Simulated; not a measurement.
Records of electronic-structure calculations.

Convergence of a linear-scaling basis for graphene zigzag nanoribbon, H-capped, B on C sites (78 atoms). The cell holds 78 atoms: 64 C, 8 B and 6 H. Its edges and angles: a = 7.380 Å, b = 36.325 Å, c = 10.000 Å, α = 90.0°, β = 90.0°, γ = 90.0°. It derives from C (graphene) and B. graphene (a = 2.46 A), rectangular cell with x along the zigzag direction; strip 27 A wide, 3 periods, edges capped with H, 10 A of vacuum, 8 of 72 C replaced by B at random; not relaxed, displaced by a Gaussian of 0.02 A. Regions: sheet, 72 atoms (64 C and 8 B); hydrogen, 6 atoms (6 H). Vacuum lies along b and c. The structure's axis is a. The calculation used Kohn-Sham DFT, PBE+D3(BJ), PAW (set soft_2), plane waves (and 2 further levels or steps), with cutoff 420 eV, 2×1×1 k-mesh, Gaussian occupations, smearing width 0.05 eV in one of its runs. The free energy per atom is -222.9581 eV/atom and the r.m.s. force component is 1.731 eV/Å. The wall time of the 7 DFT runs is 17 min. It took 7 runs, 17 min in all on 4 threads of Arm Neoverse V2, shared host (the runs of this entry). Against plane waves at 420 eV, the forces differ by 2.1 meV/Å (0.12 %) with support functions medium. At 78 atoms the fastest of the runs at a preset level, support functions low, takes roughly 2.2 times the time of plane waves (whose run also made extra analyses, so the like-for-like ratio is larger), in 25 SCF cycles against 19. The program's warnings: xc potential rough in thin density. The geometry was built by rule, was displaced at random and isn't relaxed at this level: its force components are 1.7 eV/Å r.m.s. Beside vacuum, support functions can miss their usual error bounds without a warning. The main run has no spin polarisation, so any moments at edges, vacancies or dangling bonds can't form in it.

[Hosts, paths, dates, database ids (printed as entryN), source tags and the programs' standing remarks are cut or masked in the printed files.]
